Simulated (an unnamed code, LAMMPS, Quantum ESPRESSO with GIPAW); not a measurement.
# Hf2Si11O26: predicting 177Hf parameters site by site

The model is an amorphous hafnium silicate of 39 atoms, Hf2Si11O26, relaxed by DFT.

```xyz
39
Lattice="8.2383 -0.0374 0.0945 -0.0374 7.6894 -0.1466 0.0945 -0.1466 8.0246" Properties=species:S:1:pos:R:3 pbc="T T T"
Hf    2.4649    5.1811    5.8801
Hf    7.0404    1.9973    1.5609
Si    6.6274    4.3043    3.6240
Si    0.5291    2.6520    4.4598
Si    8.1175    6.8279    2.6372
Si    6.6837    1.5034    6.6196
Si    2.0573    3.1278    0.3179
Si    5.8794    4.3861    6.7106
Si    8.0548    6.5765    7.5723
Si    3.6951    0.6640    6.7078
Si    4.1934    7.3969    1.2520
Si    2.3565    0.2240    3.8973
Si    3.9652    4.4890    2.4554
O     1.1913    6.7543    3.5141
O     3.4649    4.8612    3.9302
O     5.5141    3.6740    2.5706
O     3.2734    0.2648    2.5904
O     3.6101    7.2407    7.7548
O     0.2135    6.5117    0.9941
O     7.0019    5.8137    3.2544
O     4.4394    5.8142    1.5854
O     3.1046   -0.1300    5.3468
O     1.0798    3.9750    5.1171
O     1.7514    1.7170    4.0030
O     6.3315    4.0885    5.1681
O     6.4135    2.9222    7.4910
O     2.8918    1.9666    7.2160
O     5.4072    0.8107    1.3478
O     7.7244    1.7038    5.4219
O     6.7727    5.5864    7.3307
O     5.2216    0.9808    6.1710
O     7.6077    0.6472    2.8363
O     7.8289    3.2070    3.2561
O     7.4265    0.4771    7.6927
O     0.9771    6.5472    6.3975
O     0.6554    2.4639    0.8150
O     3.0827    3.4254    1.5879
O     1.8798    4.3671    7.5980
O     4.3257    4.6662    6.6732
```

Atoms are numbered through the whole cell, in this order.

```tsv
atom	surroundings	further	mean bond (Å)	bridge angle (°)
Hf1	Hf[6]	next 7 Si (an anion bridges three)	2.152	151
Hf2	Hf[7]	next 9 Si (an anion bridges three) (a shared edge)	2.216	158
```

Estimate the calculated NMR parameters of the sites listed (PBE; shieldings by GIPAW, field gradients by a separate PAW run).

σ_iso holds no macroscopic shape term. C_Q is for 177Hf.

```tsv
atom	σ_iso (ppm)	span (ppm)	C_Q (MHz)	η_Q
Hf1	5177	743	2347.5	0.94
Hf2	5237	1042	-3395.8	0.70
```

A cell this small, quenched at 20 K/ps, samples local units but gives no reliable shares of them. The swapped cations sit on sites inherited from the quenched model, so the network has not adjusted to them beyond a local relaxation. Spin-orbit coupling is missing, which matters for the heavy atoms and their light neighbours. The response used a single k-point, (¼, ¼, ¼). In tests on three oxide cells of about 25 atoms that left errors of 1 to 3.5 ppm on Si and Al, under 1 ppm on B, Li and H and 5 to 12 ppm on O (r.m.s., against a shifted 2×2×2 mesh); other nuclei were not tested. Spans missed by up to 10 ppm on Si and Al and by tens of ppm on O, so none are given for anions.

Wall times in the study that this comes from, which may hold more runs than are used here (PBE, Hf2Si11O26, 39 atoms), on shared hosts:

| program | run | k-mesh | cutoff | hardware | wall time |
| --- | --- | --- | --- | --- | --- |
| unnamed code | SCF and fields at the nuclei | 2×2×2 | 420 eV | 4 threads of Arm Neoverse V2 | 20 s |

Each time is that of one step. Some steps read the files of earlier runs, which need not all be listed here.

[Logs are printed without paths, hosts, clocks, repeated set-up lines and the standing remarks that a program may print on its own settings, such as how far it seeks lower states.]

[Hosts, paths, dates, database ids (printed as entryN), source tags and the programs' standing remarks are cut or masked in the printed files.]

[Where a shifted k mesh is named, it is that of the shielding runs; field gradients and relaxations by the unnamed code can have run on the unshifted mesh.]

[This study's Quantum ESPRESSO runs used a patched development version (8.0dev).]
